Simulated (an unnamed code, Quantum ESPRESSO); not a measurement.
# CdS (Hawleyite): from the cell to the phonon bands, part 2 of 4

How does CdS (Hawleyite) vibrate, and is this structure a minimum?

Quantum ESPRESSO 7.5; DFT LDA, scalar-relativistic, plane waves, GBRV ultrasoft pseudopotentials.

So far. Step 4 (Relaxation): Little changed from the start: no atom moved by 0.005 Å and no cell edge by 0.1 %. Step 5 (Self-consistent run for the response): The cell stands at -0.021 GPa, close enough for phonons. The relaxed cell has a = 5.762 Å (conventional setting).

## (6) Linear response on the mesh

Linear response treats each wavevector in the unit cell, with no supercell; the 4×4×4 mesh fixes the range of the force constants to be had.

Input file ph.in:

```
phonons
&inputph
   prefix = 'x'
   outdir = './tmp'
   fildyn = 'x.dyn'
   tr2_ph = 1.0d-18
   epsil = .true.
   ldisp = .true.
   nq1 = 4
   nq2 = 4
   nq3 = 4
/
```

The run is started by

```console
> OMP_NUM_THREADS=1 mpirun -n 4 ph.x -nk 4 -in ph.in > ph.out
```

Numbers of over 12 decimals in the logs are rounded to 6 here.

Log:

```text
[banners, grids, parts of the stress and lines that vanish by symmetry left out]
[banner, memory and clock lines left out]
Program PHONON v.7.5

[...]
Exchange-correlation= PZ
                           (   1   1   0   0   0   0   0)
[...]
(   8 q-points):
[...]
kinetic-energy cut-off    =      40.0000  Ry
     charge density cut-off    =     240.0000  Ry
     convergence threshold     =      1.0E-18
[...]
Exchange-correlation= PZ
                           (   1   1   0   0   0   0   0)
[...]
q = (   0.0000000   0.0000000   0.0000000 )
     25 Sym.Ops. (with q -> -q+G )
     G cutoff =  720.7634  (  20179 G-vectors)     FFT grid: ( 40, 40, 40)
     G cutoff =  480.5089  (  11017 G-vectors)  smooth grid: ( 32, 32, 32)
     number of k points=    29
[...]
Mode symmetry, T_d (-43m)  point group:
[...]
Dielectric constant
[...]
End of electric fields calculation
          Dielectric constant in cartesian axis
          (       7.676875910      -0.000000000       0.000000000 )
          (      -0.000000000       7.676875910       0.000000000 )
          (       0.000000000       0.000000000       7.676875910 )
          Effective charges (d Force / dE) in cartesian axis without acoustic sum rule applied (asr)
           atom    1  Cd    Mean Z*:        2.18226
      Ex  (        2.18226       -0.00000        0.00000 )
      Ey  (       -0.00000        2.18226        0.00000 )
      Ez  (        0.00000        0.00000        2.18226 )
           atom    2  S     Mean Z*:       -2.20129
      Ex  (       -2.20129       -0.00000        0.00000 )
      Ey  (       -0.00000       -2.20129        0.00000 )
      Ez  (        0.00000        0.00000       -2.20129 )
          Effective charges Sum: Mean:       -0.01903
[...]
Effective charges (d Force / dE) in cartesian axis with asr applied:
           atom    1  Cd    Mean Z*:        2.19178
[...]
atom    2  S     Mean Z*:       -2.19178
[...]
Representation #   1 modes #   1   2   3
[...]
End of self-consistent calculation
     Convergence has been achieved
     Representation #   2 modes #   4   5   6
[...]
End of self-consistent calculation
     Convergence has been achieved
[...]
Dielectric constant in cartesian axis
          (       7.676875910      -0.000000000       0.000000000 )
          (      -0.000000000       7.676875910       0.000000000 )
          (       0.000000000       0.000000000       7.676875910 )
          Effective charges (d Force / dE) in cartesian axis without acoustic sum rule applied (asr)
           atom    1  Cd    Mean Z*:        2.18226
      Ex  (        2.18226       -0.00000        0.00000 )
      Ey  (       -0.00000        2.18226        0.00000 )
      Ez  (        0.00000        0.00000        2.18226 )
           atom    2  S     Mean Z*:       -2.20129
      Ex  (       -2.20129       -0.00000        0.00000 )
      Ey  (       -0.00000       -2.20129        0.00000 )
      Ez  (        0.00000        0.00000       -2.20129 )
          Effective charges Sum: Mean:       -0.01903
[...]
Effective charges (d Force / dE) in cartesian axis with asr applied:
           atom    1  Cd    Mean Z*:        2.19178
[...]
atom    2  S     Mean Z*:       -2.19178
[...]
Effective charges (d P / du) in cartesian axis
[...]
q = (    0.000000000   0.000000000   0.000000000 )
[...]
freq (    1) =      -0.241884 [THz] =      -8.068388 [cm-1]
     freq (    2) =      -0.241884 [THz] =      -8.068388 [cm-1]
     freq (    3) =      -0.241884 [THz] =      -8.068388 [cm-1]
     freq (    4) =       7.349615 [THz] =     245.156764 [cm-1]
     freq (    5) =       7.349615 [THz] =     245.156764 [cm-1]
     freq (    6) =       7.349615 [THz] =     245.156764 [cm-1]
[...]
Mode symmetry, T_d (-43m)  point group:
     freq (   1-   3) =         -8.1  [cm-1]   --> T_2  G_15 P_4   I+R
     freq (   4-   6) =        245.2  [cm-1]   --> T_2  G_15 P_4   I+R
[...]
Mode symmetry, C_3v (3m)   point group:
[...]
Representation #   1 mode #   1
[...]
End of self-consistent calculation
     Convergence has been achieved
     Representation #   2 mode #   2
[...]
End of self-consistent calculation
     Convergence has been achieved
     Representation #   3 modes #   3   4
[...]
Convergence has been achieved
     Representation #   4 modes #   5   6
[...]
Convergence has been achieved
[...]
q = (   -0.250000000   0.250000000  -0.250000000 )
[...]
freq (    1) =       0.974742 [THz] =      32.513899 [cm-1]
     freq (    2) =       0.974742 [THz] =      32.513899 [cm-1]
     freq (    3) =       3.033698 [THz] =     101.193269 [cm-1]
     freq (    4) =       7.683102 [THz] =     256.280684 [cm-1]
     freq (    5) =       7.683102 [THz] =     256.280684 [cm-1]
     freq (    6) =       9.072553 [THz] =     302.627789 [cm-1]
[...]
Mode symmetry, C_3v (3m)   point group:
     freq (   1-   2) =         32.5  [cm-1]   --> E    L_3
     freq (   3-   3) =        101.2  [cm-1]   --> A_1  L_1
     freq (   4-   5) =        256.3  [cm-1]   --> E    L_3
     freq (   6-   6) =        302.6  [cm-1]   --> A_1  L_1
[...]
Mode symmetry, C_3v (3m)   point group:
[...]
Representation #   1 mode #   1
[...]
Convergence has been achieved
     Representation #   2 mode #   2
[...]
Convergence has been achieved
     Representation #   3 modes #   3   4
[...]
Convergence has been achieved
     Representation #   4 modes #   5   6
[...]
Convergence has been achieved
[...]
q = (    0.500000000  -0.500000000   0.500000000 )
[...]
freq (    1) =       1.194517 [THz] =      39.844796 [cm-1]
     freq (    2) =       1.194517 [THz] =      39.844796 [cm-1]
[...]
Mode symmetry, C_3v (3m)   point group:
     freq (   1-   2) =         39.8  [cm-1]   --> E    L_3
     freq (   3-   3) =        138.2  [cm-1]   --> A_1  L_1
     freq (   4-   5) =        265.2  [cm-1]   --> E    L_3
     freq (   6-   6) =        308.1  [cm-1]   --> A_1  L_1
[...]
Mode symmetry, C_2v (mm2)  point group:
[...]
Convergence has been achieved
[...]
Convergence has been achieved
[...]
Convergence has been achieved
[...]
Convergence has been achieved
[...]
q = (    0.000000000   0.500000000   0.000000000 )
[...]
Mode symmetry, C_2v (mm2)  point group:
     freq (   1-   1) =         46.2  [cm-1]   --> B_1  D_3  S_3
     freq (   2-   2) =         46.2  [cm-1]   --> B_2  D_4  S_4
     freq (   3-   3) =        105.7  [cm-1]   --> A_1  D_1  S_1
     freq (   4-   4) =        269.0  [cm-1]   --> B_1  D_3  S_3
     freq (   5-   5) =        269.0  [cm-1]   --> B_2  D_4  S_4
     freq (   6-   6) =        298.8  [cm-1]   --> A_1  D_1  S_1
[...]
Mode symmetry, C_s (m)     point group:
[...]
q = (    0.750000000  -0.250000000   0.750000000 )
[...]
Mode symmetry, C_s (m)     point group:
     freq (   1-   1) =         49.6  [cm-1]   --> A''
     freq (   2-   2) =         67.2  [cm-1]   --> A'
     freq (   3-   3) =        135.5  [cm-1]   --> A'
     freq (   4-   4) =        277.3  [cm-1]   --> A''
     freq (   5-   5) =        283.1  [cm-1]   --> A'
     freq (   6-   6) =        304.1  [cm-1]   --> A'
[...]
Mode symmetry, C_s (m)     point group:
[...]
q = (    0.500000000   0.000000000   0.500000000 )
[...]
Mode symmetry, C_s (m)     point group:
     freq (   1-   1) =         44.8  [cm-1]   --> A''
     freq (   2-   2) =         68.6  [cm-1]   --> A'
     freq (   3-   3) =        125.0  [cm-1]   --> A'
     freq (   4-   4) =        266.6  [cm-1]   --> A''
     freq (   5-   5) =        282.8  [cm-1]   --> A'
     freq (   6-   6) =        304.4  [cm-1]   --> A'
[...]
Mode symmetry, D_2d (-42m) point group:
[...]
Representation #   3 modes #   3   4
[...]
Convergence has been achieved
     Representation #   4 modes #   5   6
[...]
Convergence has been achieved
[...]
q = (    0.000000000  -1.000000000   0.000000000 )
[...]
freq (    5) =       8.618366 [THz] =     287.477734 [cm-1]
     freq (    6) =       8.897047 [THz] =     296.773529 [cm-1]
[...]
Mode symmetry, D_2d (-42m) point group:
     freq (   1-   2) =         51.7  [cm-1]   --> E    X_5  W_3
     freq (   3-   3) =        151.4  [cm-1]   --> B_2  X_3  W_2
     freq (   4-   5) =        287.5  [cm-1]   --> E    X_5  W_3
     freq (   6-   6) =        296.8  [cm-1]   --> A_1  X_1  W_1
[...]
Mode symmetry, S_4 (-4)    point group:
[...]
Convergence has been achieved
[...]
Convergence has been achieved
[...]
Convergence has been achieved
[...]
Convergence has been achieved
     Representation #   5 mode #   5
[...]
End of self-consistent calculation
     Convergence has been achieved
     Representation #   6 mode #   6
[...]
End of self-consistent calculation
     Convergence has been achieved
[...]
q = (   -0.500000000  -1.000000000   0.000000000 )
[...]
freq (    1) =       1.852233 [THz] =      61.783848 [cm-1]
     freq (    2) =       2.188332 [THz] =      72.994910 [cm-1]
     freq (    3) =       4.193655 [THz] =     139.885263 [cm-1]
     freq (    4) =       8.516731 [THz] =     284.087572 [cm-1]
     freq (    5) =       8.717177 [THz] =     290.773741 [cm-1]
     freq (    6) =       9.104521 [THz] =     303.694116 [cm-1]
[...]
Mode symmetry, S_4 (-4)    point group:
     freq (   1-   1) =         61.8  [cm-1]   --> B    W_3
     freq (   2-   2) =         73.0  [cm-1]   --> E*   W_2
     freq (   3-   3) =        139.9  [cm-1]   --> E    W_4
     freq (   4-   4) =        284.1  [cm-1]   --> A    W_1
     freq (   5-   5) =        290.8  [cm-1]   --> E*   W_2
     freq (   6-   6) =        303.7  [cm-1]   --> B    W_3
```

This step gave:

```
miss of the charge sum rule                                        : 0.01903 e
largest acoustic frequency at the zone centre before the sum rule  : -8.07 cm⁻¹
highest optical zone-centre mode (no LO-TO term)                   : 245.2 cm⁻¹
lowest optical zone-centre mode                                    : 245.2 cm⁻¹
mean high-frequency dielectric constant                            : 7.677
largest Born charge in size (third of the trace)                   : 2.201 e
lowest mode on the q mesh (acoustic ones at the zone centre apart) : 32.51 cm⁻¹
```

Frequencies (cm⁻¹) at each irreducible wavevector; negative means imaginary. Frequencies by wavevector:

```tsv
q (fractions)	star	mode 1	mode 2	mode 3	mode 4	mode 5	mode 6
0 0 0	1	-8.07	-8.07	-8.07	245.2	245.2	245.2
0 0 0.25	8	32.51	32.51	101.2	256.3	256.3	302.6
0 0 -0.5	4	39.84	39.84	138.2	265.1	265.1	308.1
0 0.25 0.25	6	46.22	46.22	105.7	269	269	298.8
0 0.25 -0.5	24	49.62	67.17	135.5	277.3	283.1	304.1
0 0.25 -0.25	12	44.76	68.59	125	266.6	282.8	304.4
0 -0.5 -0.5	3	51.73	51.73	151.4	287.5	287.5	296.8
0.25 -0.5 -0.25	6	61.78	72.99	139.9	284.1	290.8	303.7
```

Born charge (rows field, columns displacement), before the sum rule (e), principal values of the symmetric part by kind of site:

```tsv
atom	atoms with these values	low	middle	high	mean
Cd1	1	2.18	2.18	2.18	2.18
S2	1	-2.20	-2.20	-2.20	-2.20
```

In full for Cd1:

```
2.18 0.00 0.00
0.00 2.18 0.00
0.00 0.00 2.18
```

High-frequency dielectric tensor:

```
7.68 0.00 0.00
0.00 7.68 0.00
0.00 0.00 7.68
```

The acoustic modes at Γ come out as far as 8.1 cm⁻¹ from zero, where they should vanish, a small numerical error; the Born charges miss their sum rule by 0.019 e, which is good.

## (7) Force constants in real space

The dynamical matrices of the mesh are Fourier-transformed to force constants in real space, after the long-range dipole part is taken out.

Input file q2r.in:

```
&input
   fildyn = 'x.dyn'
   zasr = 'crystal'
   flfrc = 'x.fc'
/
```

The run is started by

```console
> q2r.x < q2r.in > q2r.out
```

Log:

```text
[banners, grids, parts of the stress and lines that vanish by symmetry left out]
[banner, memory and clock lines left out]
Program Q2R v.7.5

  reading grid info from file x.dyn0

  reading force constants from file x.dyn1
 macroscopic fields = T
   7.67688  -0.00000   0.00000
  -0.00000   7.67688   0.00000
[...]
na=            1
[...]
na=            2
[...]
-0.00000  -2.20129   0.00000
   0.00000   0.00000  -2.20129
  Norm of the difference between old and new effective charges:    0.023305
  alpha Ewald:    3.003181
  nqs=            1
 q=   0.00000000  0.00000000  0.00000000
  reading force constants from file x.dyn2
  alpha Ewald:    3.003181
  nqs=            8
 q=  -0.25000000  0.25000000 -0.25000000
[...]
reading force constants from file x.dyn7
  alpha Ewald:    3.003181
  nqs=            3
[...]
reading force constants from file x.dyn8
  alpha Ewald:    3.003181
  nqs=            6
[...]
q=   0.00000000 -0.50000000 -1.00000000
 q=   0.00000000  0.50000000 -1.00000000

      q-space grid ok, #points =   64

      fft-check success (sum of imaginary terms < 10^-12)
```

## (8) Interpolated phonon bands

From the force constants any wavevector is cheap; points of the mesh come back as solved, but for the sum rule and, in polar crystals, the LO-TO term at Γ; the rest is interpolation.

Input file matdyn.in:

```
&input
   asr = 'crystal'
   flfrc = 'x.fc'
   flfrq = 'x.freq'
   flvec = 'x.modes'
   q_in_band_form = .true.
   q_in_cryst_coord = .true.
/
8
  0.0000000   0.0000000   0.0000000  12  ! GAMMA
 -0.0000000   0.5000000   0.5000000  12  ! X
 -0.0000000   0.6250000   0.3750000   1  ! U
 -0.3750000   0.3750000   0.0000000  12  ! K
  0.0000000   0.0000000   0.0000000  12  ! GAMMA
 -0.0000000   0.5000000  -0.0000000  12  ! L
 -0.2500000   0.5000000   0.2500000  12  ! W
 -0.0000000   0.5000000   0.5000000   1  ! X
```

The run is started by

```console
> matdyn.x -in matdyn.in > matdyn.out
```

Log:

```text
[banner, memory and clock lines left out]
Program MATDYN v.7.5

 mass for atomic type   1 not given; uses mass from file x.fc
 mass for atomic type   2 not given; uses mass from file x.fc
 Norm of the difference between old and new effective charges:    1.1492e-16

 Norm of the difference between old and new force-constants:   0.000100495
```

Numbers from this step:

- lowest frequency on the path: 0 cm⁻¹

Matdyn.x, sum rule crystal. Phonon branches along the path, in cm⁻¹:

```tsv
point	branch 1	branch 2	branch 3	branch 4	branch 5	branch 6
Γ	0	0	0	245	245	293
halfway	46	46	106	269	269	299
X	52	52	151	288	288	297
halfway	52	60	148	286	288	300
U	51	70	143	281	289	305
jump to K	51	70	143	281	289	305
halfway	36	61	107	259	273	301
Γ	0	0	0	245	245	293
halfway	32	32	101	256	256	303
L	40	40	138	265	265	308
halfway	51	66	136	274	282	307
W	62	73	140	284	291	304
halfway	57	62	146	285	289	301
X	52	52	151	288	288	297
```

The phonon branches as a text plot (rows in cm⁻¹):

```
    302 |    ***********************     ************************
    289 |****     *************     *****              **********
    276 |       **       ***** **                   *****
    263 |    ***              *****          ********
    250 |****                    ************
    237 |
    225 |
    212 |
    199 |
    186 |
    173 |
    160 |
    148 |          *******                                  *****
    135 |        **       ****                  ************
    122 |       *             **              **
    109 |      *                *            *
     96 |     *                  *          *
     83 |                         *        *
     71 |    *           *******          *           ********
     58 |   *    ********       ** *     *          ** **********
     45 |  *  ***       ********  * *   *      ********
     32 |   **                  ** *       ****
     19 | **                      *****  **
      6 |**                         *****
         Γ           X  U|K            Γ         L        W     X
```

All branches are real along the path.

## (9) Sums over the zone

Sums over the zone need many more wavevectors than were solved, so the interpolation is sampled on a dense mesh.

Input file matdyn.in:

```
&input
   asr = 'crystal'
   flfrc = 'x.fc'
   dos = .true.
   fldos = 'x.dos'
   nk1 = 14
   nk2 = 14
   nk3 = 14
   deltaE = 1.0
/
```

The run is started by

```console
> matdyn.x -in matdyn.in > matdyn.out
```

Log:

```text
[banner, memory and clock lines left out]
Program MATDYN v.7.5

 mass for atomic type   1 not given; uses mass from file x.fc
 mass for atomic type   2 not given; uses mass from file x.fc
 Norm of the difference between old and new effective charges:    1.1492e-16

 Norm of the difference between old and new force-constants:   0.000100495
```

This step gave:

| Property | Result |
| --- | --- |
| share of modes beyond 3i cm⁻¹ on the dense interpolated mesh | 0 |
| zero-point energy per atom | 33.51 meV |
| heat capacity at 300 K | 23.01 J/(mol atoms K) |
| vibrational entropy at 300 K | 35.98 J/(mol atoms K) |

The phonon density of states has structure finer than the step of the table below, so its rows give means over 10 cm⁻¹, whole bins alone (the curve runs from 0 to 308 cm⁻¹). Peaks (cm⁻¹: height): total 54.0: 0.0943, 70.0: 0.0604, 136.0: 0.0697, 288.0: 0.0854, 306.0: 0.144; Cd 54.0: 0.0816, 70.0: 0.0537, 136.0: 0.0675, 306.0: 0.0115; S 288.0: 0.0797, 306.0: 0.133.

Tetrahedra. Phonon density of states against wavenumber; means over each step; values in 1/cm⁻¹/cell:

```tsv
wavenumber (cm⁻¹)	total	Cd	S
10	6.7e-4	5.2e-4	1.4e-4
20	0.00298	0.00237	6.2e-4
30	0.00833	0.00673	0.00160
40	0.0297	0.0246	0.00509
50	0.0706	0.0603	0.0103
60	0.0527	0.0459	0.00679
70	0.0388	0.0343	0.00448
80	0.00192	0.00160	3.2e-4
90	0.00289	0.00245	4.4e-4
100	0.00437	0.00378	5.8e-4
110	0.00686	0.00610	7.7e-4
120	0.0117	0.0107	9.8e-4
130	0.0284	0.0270	0.00137
140	0.0366	0.0358	7.8e-4
150	0.00425	0.00421	3.2e-5
160	0	0	0
170	0	0	0
180	0	0	0
190	0	0	0
200	0	0	0
210	0	0	0
220	0	0	0
230	0	0	0
240	2.1e-5	4.5e-6	1.7e-5
250	0.00713	0.00145	0.00568
260	0.0261	0.00465	0.0214
270	0.0575	0.00880	0.0487
280	0.0724	0.00792	0.0644
290	0.0378	0.00297	0.0349
300	0.0601	0.00567	0.0544
```

Harmonic thermodynamic functions per atom, summed over the density of states scaled to three modes an atom; melting is ignored. Thermodynamic functions:

```tsv
T (K)	F_vib (meV/atom)	S (J/mol-atom/K)	C_V (J/mol-atom/K)
0	33.51	0	0
50	32.27	6.484	8.695
100	26.79	14.45	14.76
200	4.93	27.01	21.01
300	-27.96	35.98	23.01
400	-68.89	42.72	23.82
500	-116	48.09	24.21
600	-168.2	52.52	24.43
700	-224.7	56.3	24.56
800	-284.8	59.58	24.65
900	-348.1	62.49	24.71
1000	-414.2	65.1	24.76
```

At 300 K the heat capacity has reached 92 % of the Dulong-Petit value.

## (10) Modes with the sum rule

A rigid shift of the crystal must cost nothing, but grids and finite bases break this; the acoustic sum rule is imposed before the matrix is diagonalised again. With Born charges the intensities follow, and the static dielectric tensor.

Input file dynmat.in:

```
&input
   fildyn = 'x.dyn1'
   asr = 'simple'
   fileig = 'dynmat.eig'
   lperm = .true.
/
```

The run is started by

```console
> dynmat.x -in dynmat.in > dynmat.out
```

Log:

```text
[banner, memory and clock lines left out]
Program DYNMAT v.7.5

     Reading Dynamical Matrix from file x.dyn1
     ...Force constants read
     ...epsilon and Z* read
     A direction for q was not specified:TO-LO splitting will be absent

     Polarizability (A^3 units)
     multiply by 0.310017 for Clausius-Mossotti correction
        25.410821   -0.000000    0.000000
        -0.000000   25.410821    0.000000
         0.000000    0.000000   25.410821

     IR activities are in (D/A)^2/amu units

# mode   [cm-1]    [THz]      IR
    1     -0.00   -0.0000    0.0000
    2     -0.00   -0.0000    0.0000
    3     -0.00   -0.0000    0.0000
    4    245.28    7.3534    4.4429
    5    245.28    7.3534    4.4429
    6    245.28    7.3534    4.4429

Electronic dielectric permittivity tensor (relative, adimensional)
         7.676876   -0.000000    0.000000
        -0.000000    7.676876    0.000000
         0.000000    0.000000    7.676876

 ... with zone-center polar mode contributions
        10.970194    0.000000    0.000000
         0.000000   10.970194    0.000000
         0.000000    0.000000   10.970194
```

This step gave:

* highest optical zone-centre mode (no LO-TO term): 245.3 cm⁻¹
* lowest optical zone-centre mode: 245.3 cm⁻¹
* mean static dielectric constant: 10.97

Unit eigenvectors of the mass-weighted matrix after the sum rule; no LO-TO term. The modes at Γ (shares of kinetic energy by element, %):

```tsv
mode	frequency (cm⁻¹)	symmetry	Cd %	S %
1	0.0	acoustic	78	22
2	0.0	acoustic	78	22
3	0.0	acoustic	78	22
4	245.3	T2	22	78
5	245.3	T2	22	78
6	245.3	T2	22	78
```

Displacements in mode 4 (245.3 cm⁻¹), the largest set to 1:
```
Cd1 -0.29  0.00  0.00
S2   1.00  0.00  0.00
```

Degenerate modes summed, no LO-TO term. Lines of the infrared spectrum (strongest = 100):

```tsv
position (cm⁻¹)	lines merged	label	IR intensity, relative
245	3	T2	100
```

Static dielectric tensor (ions relaxed, fixed cell):

```
10.97  0.00  0.00
 0.00 10.97  0.00
 0.00  0.00 10.97
```

The rule moves no optical mode by more than 0.2 cm⁻¹.

(Continued in part 3 of 4.)

[Host names and launcher messages were left out of these logs when they were recorded.]

[Logs are printed without paths, hosts, clocks, repeated set-up lines and the standing remarks that a program may print on its own settings, such as how far it seeks lower states.]

[Hosts, paths, dates, database ids (printed as entryN), source tags and the programs' standing remarks are cut or masked in the printed files.]
